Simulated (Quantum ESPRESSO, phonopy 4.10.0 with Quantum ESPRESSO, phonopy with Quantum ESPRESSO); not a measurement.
## MoS2, 1 layer: phonons by finite displacements

How does MoS2, 1 layer vibrate?

Main program and level: Quantum ESPRESSO 7.5; DFT PBEsol+D3(BJ), plane waves, GBRV ultrasoft pseudopotentials (first level).

Report form: the programs' logs are mostly left out.

**1. The starting structure**

The cell holds 3 atoms: 1 Mo and 2 S. Cell: a = 3.160 Å, b = 3.160 Å, c = 18.140 Å, α = 90.0°, β = 90.0°, γ = 120.0°. Vacuum lies along c.

As a file:

```xyz
3
Lattice="1.5800 -2.7366 0.0000 1.5800 2.7366 0.0000 0.0000 0.0000 18.1400" Properties=species:S:1:pos:R:3
Mo    1.5800    0.9122    9.0700
S     1.5800   -0.9122   10.6400
S     1.5800   -0.9122    7.5000
```

**2. The level's own cell, Quantum ESPRESSO PBEsol+D3(BJ)**

A level has its own equilibrium cell, which is sought here; levels that aren't relaxed below take the first one's cell. Plane waves with GBRV ultrasoft potentials: the basis doesn't move with the atoms and converges with the cutoff.

Contents of relax.py:

```python
import os
import numpy as np
from ase.io import read, write
from ase.calculators.espresso import Espresso, EspressoProfile
from ase.constraints import FixSymmetry
from ase.optimize import BFGS
from ase.filters import FrechetCellFilter

def calculator(label):
    return Espresso(profile=EspressoProfile(command='mpirun -n 4 pw.x -nk 4', pseudo_dir=os.path.abspath('pseudo')), directory=label,
                    pseudopotentials={'Mo': 'Mo.upf', 'S': 'S.upf'}, kpts=(9, 9, 1),
                    input_data=dict(ecutwfc=54.0, ecutrho=324.0, occupations='smearing', smearing='gaussian', degauss=0.002, conv_thr=1e-10,
                                    mixing_beta=0.7, electron_maxstep=200, tprnfor=True, tstress=True, disk_io='none', vdw_corr='dft-d3', dftd3_version=4))

atoms = read('POSCAR')
atoms.set_constraint(FixSymmetry(atoms, symprec=1e-3))
atoms.calc = calculator('relax')
opt = BFGS(FrechetCellFilter(atoms, mask=[1, 1, 0, 0, 0, 1]), trajectory='relax.traj')
if not opt.run(fmax=0.002, steps=80):
    raise RuntimeError('relaxation not converged')
print('cell', atoms.cell.cellpar().round(4), 'volume per atom', round(atoms.get_volume() / len(atoms), 4))
```

Contents of POSCAR:

```
Mo S 
 1.0000000000000000
     1.5800000000000001   -2.7366402759588260    0.0000000000000000
     1.5800000000000001    2.7366402759588260    0.0000000000000000
     0.0000000000000000    0.0000000000000000   18.1400000000000006
 Mo  S  
   1   2
Direct
  0.3333333333333332  0.6666666666666665  0.5000000000000000
  0.6666666666666665  0.3333333333333333  0.5865490628445424
  0.6666666666666665  0.3333333333333333  0.4134509371554576
```

Started as:

```console
> python relax.py
```

It took 82 s on 4 MPI ranks of Arm Neoverse V2, shared host.

Step by step:

| step | energy less that of the first step (eV) | largest force (eV/Å) | volume (Å³) |
| --- | --- | --- | --- |
| 1 | 0.0000 | 0.4238 | 156.87 |
| 2 | -0.0125 | 0.2557 | 156.01 |
| 3 | -0.0247 | 0.1419 | 153.80 |
| 4 | -0.0254 | 0.1170 | 153.65 |
| 5 | -0.0272 | 0.0016 | 152.57 |

| cell as run | before | after | change |
| --- | --- | --- | --- |
| a (Å) | 3.160 | 3.116 | -1.4 % |
| b (Å) | 3.160 | 3.116 | -1.4 % |

The relaxed structure:

```
CELL_PARAMETERS angstrom
1.55819 -2.69887 0.00000
1.55819 2.69887 0.00000
0.00000 0.00000 18.14000
ATOMIC_POSITIONS crystal
Mo 0.33333 0.66667 0.50000
S 0.66667 0.33333 0.58615
S 0.66667 0.33333 0.41385
```

Numbers from this step:

```
area per atom : 2.804 Å²
```

The cutoff is raised for this step, since the stress converges more slowly than the forces and a low one would shrink the cell.

**3. Displaced cells, Quantum ESPRESSO PBEsol+D3(BJ) (own cell)**

Moving one atom of a 3×3×1 supercell by 0.02 Å and reading all forces gives a row of force constants; symmetry keeps the number of cells small.

Contents of forces.py:

```python
import os
import numpy as np
from ase.io import read, write
from ase.calculators.espresso import Espresso, EspressoProfile
from glob import glob

def calculator(label):
    return Espresso(profile=EspressoProfile(command='mpirun -n 4 pw.x', pseudo_dir=os.path.abspath('pseudo')), directory=label,
                    pseudopotentials={'Mo': 'Mo.upf', 'S': 'S.upf'}, kpts=(3, 3, 1),
                    input_data=dict(ecutwfc=40.0, ecutrho=240.0, occupations='smearing', smearing='gaussian', degauss=0.002, conv_thr=1e-10,
                                    mixing_beta=0.7, electron_maxstep=200, tprnfor=True, tstress=False, disk_io='none', vdw_corr='dft-d3', dftd3_version=4))

forces = []
for name in sorted(glob('POSCAR-*')):
    atoms = read(name, format='vasp')
    atoms.calc = calculator(name.replace('POSCAR', 'disp'))
    forces.append(atoms.get_forces())
    print(name, 'energy', round(atoms.get_potential_energy(), 6), 'eV  largest force', round(float(abs(forces[-1]).max()), 5), 'eV/A', flush=True)
np.save('forces.npy', np.array(forces))
```

Contents of POSCAR:

```
Mo S 
 1.0000000000000000
     1.5581943801191449   -2.6988718344346516    0.0000000000000000
     1.5581943801191449    2.6988718344346516    0.0000000000000000
     0.0000000000000000    0.0000000000000000   18.1400000000000006
 Mo  S  
   1   2
Direct
  0.3333333333333334  0.6666666666666667  0.5000000000000000
  0.6666666666666667  0.3333333333333334  0.5861482000000000
  0.6666666666666667  0.3333333333333334  0.4138518000000000
```

Contents of displace.py:

```python
import phonopy
from phonopy.interface.calculator import read_crystal_structure, write_supercells_with_displacements

cell, info = read_crystal_structure('POSCAR', interface_mode='vasp')
ph = phonopy.Phonopy(cell, supercell_matrix=[3, 3, 1], primitive_matrix='P')
ph.generate_displacements(distance=0.02, is_diagonal=False)
write_supercells_with_displacements('vasp', ph.supercell, ph.supercells_with_displacements)
ph.save('phonopy_disp.yaml')
print(len(ph.supercells_with_displacements), 'displaced supercells of', len(ph.supercell), 'atoms')
```

Started as:

```console
> python displace.py
> python forces.py
```

Elapsed: 40 min, on 4 MPI ranks.

The largest force components lie between 0.21 and 0.59 eV/Å. The forces are taken at 40 Ry, well under the cutoff of the relaxation, so they carry a larger basis error.

**4. Force constants by phonopy, Quantum ESPRESSO PBEsol+D3(BJ) (own cell)**

Forces over shifts give the constants, symmetry fills in the rest, and the drift of the forces is removed so that the acoustic modes vanish at Γ. Only wavevectors that fit the supercell are exact.

Contents of phonons.py:

```python
import numpy as np
import phonopy

ph = phonopy.load('phonopy_disp.yaml', produce_fc=False, is_nac=False)
f = np.load('forces.npy')
ph.forces = f - f.mean(axis=1, keepdims=True)
ph.produce_force_constants()
ph.symmetrize_force_constants()
ph.run_mesh([3, 3, 1], is_gamma_center=True)
for q, w, x in zip(ph.mesh.qpoints, ph.mesh.weights, ph.mesh.frequencies):
    print('q', np.round(q, 4), 'weight', w, 'THz', np.round(x, 3))
ph.run_mesh([15, 15, 1], is_gamma_center=True)
ph.run_thermal_properties(temperatures=[100, 300], cutoff_frequency=0.05)
for t, F, S, C in zip(*ph.thermal_properties.thermal_properties):
    print(f'T {t:.0f} K  F {F:.3f} kJ/mol  S {S:.3f} J/K/mol  Cv {C:.3f} J/K/mol')
```

Started as:

```console
> python phonons.py
```

Numbers from this step:

| Quantity | Value |
| --- | --- |
| share of modes beyond 3i cm⁻¹ on the dense interpolated mesh | 0 |
| mean frequency | 298.8 cm⁻¹ |
| lowest frequency on the path | 0 cm⁻¹ |
| highest optical zone-centre mode (no LO-TO term) | 478.3 cm⁻¹ |
| lowest optical zone-centre mode | 289.2 cm⁻¹ |
| lowest mode on the q mesh (acoustic ones at the zone centre apart) | 131.3 cm⁻¹ |
| zero-point energy per atom | 55.55 meV |
| heat capacity at 300 K | 20.77 J/(mol atoms K) |
| vibrational entropy at 300 K | 20.84 J/(mol atoms K) |

No LO-TO term; unit eigenvectors of the mass-weighted matrix. The modes at Γ (shares of kinetic energy by element, %):

| mode | frequency (cm⁻¹) | Mo % | S % |
| --- | --- | --- | --- |
| 1 | 0.0 | 60 | 40 |
| 2 | 0.0 | 60 | 40 |
| 3 | 0.0 | 60 | 40 |
| 4 | 289.2 | 0 | 100 |
| 5 | 289.2 | 0 | 100 |
| 6 | 391.1 | 40 | 60 |
| 7 | 391.1 | 40 | 60 |
| 8 | 409.7 | 0 | 100 |
| 9 | 478.3 | 40 | 60 |

Displacements in mode 4 (289.2 cm⁻¹), the largest set to 1:
```
Mo1  0.00  0.00  0.00
S2  -1.00  0.25  0.00
S3   1.00 -0.25  0.00
```

Displacements in mode 8 (409.7 cm⁻¹), the largest set to 1:
```
Mo1  0.00  0.00  0.00
S2   0.00  0.00 -1.00
S3   0.00  0.00  1.00
```

Frequencies (cm⁻¹) at each irreducible wavevector; negative means imaginary. Frequencies by wavevector:

| q (fractions) | star | mode 1 | mode 2 | mode 3 | mode 4 | mode 5 | mode 6 | mode 7 | mode 8 | mode 9 |
| --- | --- | --- | --- | --- | --- | --- | --- | --- | --- | --- |
| 0 0 0 | 1 | 0 | 0 | 0 | 289.2 | 289.2 | 391.1 | 391.1 | 409.7 | 478.3 |
| 0.3333 0 0 | 6 | 131.3 | 140.6 | 217.8 | 307 | 340.8 | 358.2 | 379.6 | 411.5 | 417.4 |
| 0.3333 0.3333 0 | 2 | 182.8 | 188.6 | 238.8 | 329.1 | 341.7 | 342.2 | 384.5 | 392.1 | 400.7 |

Phonopy, no LO-TO term. Phonon branches along the path, in cm⁻¹:

| point | branch 1 | branch 2 | branch 3 | branch 4 | branch 5 | branch 6 | branch 7 | branch 8 | branch 9 |
| --- | --- | --- | --- | --- | --- | --- | --- | --- | --- |
| Γ | 0 | 0 | 0 | 289 | 289 | 391 | 391 | 410 | 478 |
| halfway | 94 | 114 | 184 | 300 | 329 | 364 | 384 | 418 | 434 |
| M | 163 | 172 | 238 | 314 | 337 | 359 | 374 | 397 | 414 |
| halfway | 176 | 181 | 232 | 327 | 335 | 350 | 385 | 392 | 408 |
| K | 183 | 189 | 239 | 329 | 342 | 342 | 384 | 392 | 401 |
| halfway | 111 | 136 | 196 | 307 | 334 | 359 | 385 | 416 | 422 |
| Γ | 0 | 0 | 0 | 289 | 289 | 391 | 391 | 410 | 478 |

The phonon density of states has structure finer than the step of the table below, so its rows give means over 20 cm⁻¹, whole bins alone (the curve runs from -10 to 503 cm⁻¹). Peaks (cm⁻¹: height): Mo 173.8: 0.0211, 231.8: 0.0212, 386.6: 0.0365, 415.6: 0.0201; S 170.6: 0.0139, 231.8: 0.0124, 338.2: 0.0707, 354.4: 0.0477, 386.6: 0.0502, 415.6: 0.0602.

Phonopy on the run's constants, 21x21x1 mesh, Gaussian sigma 3.7 cm-1. Phonon density of states against wavenumber; means over each step; values in 1/cm⁻¹/cell:

| wavenumber (cm⁻¹) | Mo | S |
| --- | --- | --- |
| 0 | 2.9e-4 | 1.9e-4 |
| 20 | 0.00133 | 9.1e-4 |
| 40 | 0.00244 | 0.00172 |
| 60 | 0.00299 | 0.00219 |
| 80 | 0.00402 | 0.00298 |
| 100 | 0.00524 | 0.00390 |
| 120 | 0.00634 | 0.00475 |
| 140 | 0.00949 | 0.00691 |
| 160 | 0.0167 | 0.0116 |
| 180 | 0.0176 | 0.00992 |
| 200 | 0.00486 | 0.00231 |
| 220 | 0.0107 | 0.00586 |
| 240 | 0.00927 | 0.00535 |
| 260 | 4.1e-6 | 1.8e-6 |
| 280 | 9.3e-7 | 0.00228 |
| 300 | 8.9e-5 | 0.0238 |
| 320 | 3.1e-4 | 0.0324 |
| 340 | 4.7e-4 | 0.0500 |
| 360 | 0.00203 | 0.0314 |
| 380 | 0.0221 | 0.0326 |
| 400 | 0.0168 | 0.0297 |
| 420 | 0.0116 | 0.0318 |
| 440 | 0.00244 | 0.00347 |
| 460 | 0.00195 | 0.00286 |
| 480 | 7.3e-4 | 0.00109 |

Harmonic thermodynamic functions per atom, summed by phonopy over a mesh off the zone centre; melting is ignored. Thermodynamic functions:

| T (K) | F_vib (meV/atom) | S (J/mol-atom/K) | C_V (J/mol-atom/K) |
| --- | --- | --- | --- |
| 0 | 55.55 | 0 | 0 |
| 50 | 55.34 | 1.221 | 2.403 |
| 100 | 53.92 | 4.495 | 7.924 |
| 200 | 44.82 | 13.13 | 16.95 |
| 300 | 27.08 | 20.84 | 20.77 |
| 400 | 2.13 | 27.07 | 22.44 |
| 500 | -28.66 | 32.18 | 23.29 |
| 600 | -64.3 | 36.48 | 23.78 |
| 700 | -104.1 | 40.17 | 24.08 |
| 800 | -147.4 | 43.4 | 24.28 |
| 900 | -193.9 | 46.26 | 24.41 |
| 1000 | -243.2 | 48.84 | 24.51 |

The lowest mode on the 3×3×1 mesh, acoustic ones at Γ apart, lies at 131 cm⁻¹.

**5. The level's own cell, Quantum ESPRESSO PBEsol+D2**

The potential files stay those of the level before.

This step: DFT PBEsol+D2, plane waves, GBRV ultrasoft pseudopotentials (Quantum ESPRESSO 7.5).

relax.py, as its differences from that of step 2:

```diff
@@ -12,3 +12,3 @@
                     input_data=dict(ecutwfc=54.0, ecutrho=324.0, occupations='smearing', smearing='gaussian', degauss=0.002, conv_thr=1e-10,
-                                    mixing_beta=0.7, electron_maxstep=200, tprnfor=True, tstress=True, disk_io='none', vdw_corr='dft-d3', dftd3_version=4))
+                                    mixing_beta=0.7, electron_maxstep=200, tprnfor=True, tstress=True, disk_io='none', vdw_corr='grimme-d2'))
```

POSCAR is that of step 3.

Started as:

```console
> python relax.py
```

It took 97 s on 4 MPI ranks; 6.4 min of CPU time.

Relaxation path:

| step | energy less that of the first step (eV) | largest force (eV/Å) | volume (Å³) |
| --- | --- | --- | --- |
| 1 | 0.0000 | 0.0085 | 152.57 |
| 2 | -0.0020 | 0.0223 | 152.98 |
| 3 | -0.0068 | 0.1197 | 154.89 |
| 4 | -0.0073 | 0.0980 | 155.11 |
| 5 | -0.0078 | 0.0113 | 155.45 |
| 6 | -0.0078 | 0.0011 | 155.40 |

| cell as run | before | after | change |
| --- | --- | --- | --- |
| a (Å) | 3.116 | 3.145 | +0.9 % |
| b (Å) | 3.116 | 3.145 | +0.9 % |

Final coordinates:

```xyz
3
Lattice="1.5726 -2.7238 0.0000 1.5726 2.7238 0.0000 0.0000 0.0000 18.1400" Properties=species:S:1:pos:R:3
Mo    1.5726    0.9079    9.0700
S     1.5726   -0.9079   10.6233
S     1.5726   -0.9079    7.5167
```

Numbers from this step:

| Property | Result |
| --- | --- |
| area per atom | 2.856 Å² |

The cutoff is raised for this step, since the stress converges more slowly than the forces and a low one would shrink the cell.

**6. Displaced cells, Quantum ESPRESSO PBEsol+D2 (own cell)**

forces.py, as its differences from that of step 3:

```diff
@@ -10,3 +10,3 @@
                     input_data=dict(ecutwfc=40.0, ecutrho=240.0, occupations='smearing', smearing='gaussian', degauss=0.002, conv_thr=1e-10,
-                                    mixing_beta=0.7, electron_maxstep=200, tprnfor=True, tstress=False, disk_io='none', vdw_corr='dft-d3', dftd3_version=4))
+                                    mixing_beta=0.7, electron_maxstep=200, tprnfor=True, tstress=False, disk_io='none', vdw_corr='grimme-d2'))
```

Contents of POSCAR:

```
Mo S 
 1.0000000000000000
     1.5725849944514614   -2.7237971096103513    0.0000000000000000
     1.5725849944514614    2.7237971096103513    0.0000000000000000
     0.0000000000000000    0.0000000000000000   18.1400000000000006
 Mo  S  
   1   2
Direct
  0.3333333333333333  0.6666666666666666  0.5000000000000000
  0.6666666666666666  0.3333333333333333  0.5856279000000000
  0.6666666666666666  0.3333333333333333  0.4143721000000000
```

displace.py is that of step 3.

Started as:

```console
> python displace.py
> python forces.py
```

Wall time 40 min (4 MPI ranks); 2.7 h of CPU time.

The largest force components lie between 0.20 and 0.56 eV/Å. The forces are taken at 40 Ry, well under the cutoff of the relaxation, so they carry a larger basis error.

**7. Force constants by phonopy, Quantum ESPRESSO PBEsol+D2 (own cell)**

phonons.py is that of step 4.

Started as:

```console
> python phonons.py
```

Numbers from this step:

```yaml
mean_frequency: 292.1 cm⁻¹
highest_optical_zone_centre_mode_no_lo_to_term: 472.3 cm⁻¹
lowest_optical_zone_centre_mode: 284.6 cm⁻¹
lowest_mode_on_the_q_mesh_acoustic_ones_at_the_zone_centre_apart: 125.0 cm⁻¹
zero_point_energy_per_atom: 54.31 meV
heat_capacity_at_300_k: 20.91 J/(mol atoms K)
vibrational_entropy_at_300_k: 21.41 J/(mol atoms K)
```

No LO-TO term; unit eigenvectors of the mass-weighted matrix. The modes at Γ (shares of kinetic energy by element, %):

| mode | frequency (cm⁻¹) | Mo % | S % |
| --- | --- | --- | --- |
| 1 | 0.0 | 60 | 40 |
| 2 | 0.0 | 60 | 40 |
| 3 | 0.0 | 60 | 40 |
| 4 | 284.6 | 0 | 100 |
| 5 | 284.6 | 0 | 100 |
| 6 | 384.7 | 40 | 60 |
| 7 | 384.7 | 40 | 60 |
| 8 | 406.3 | 0 | 100 |
| 9 | 472.3 | 40 | 60 |

Frequencies (cm⁻¹) at each irreducible wavevector; negative means imaginary. Frequencies by wavevector:

| q (fractions) | star | mode 1 | mode 2 | mode 3 | mode 4 | mode 5 | mode 6 | mode 7 | mode 8 | mode 9 |
| --- | --- | --- | --- | --- | --- | --- | --- | --- | --- | --- |
| 0 0 0 | 1 | 0 | 0 | 0 | 284.6 | 284.6 | 384.7 | 384.7 | 406.3 | 472.3 |
| 0.3333 0 0 | 6 | 125 | 133.8 | 212.9 | 300 | 332.5 | 351.4 | 372.1 | 404.5 | 411.1 |
| 0.3333 0.3333 0 | 2 | 174.7 | 184.2 | 233 | 321.8 | 333.2 | 333.3 | 375.1 | 381.6 | 395.5 |

[end of part 1 of 2]

[Host names and launcher messages were left out of these logs when they were recorded.]

[Logs are printed without paths, hosts, clocks, repeated set-up lines and the standing remarks that a program may print on its own settings, such as how far it seeks lower states.]

[Hosts, paths, dates, database ids (printed as entryN), source tags and the programs' standing remarks are cut or masked in the printed files.]
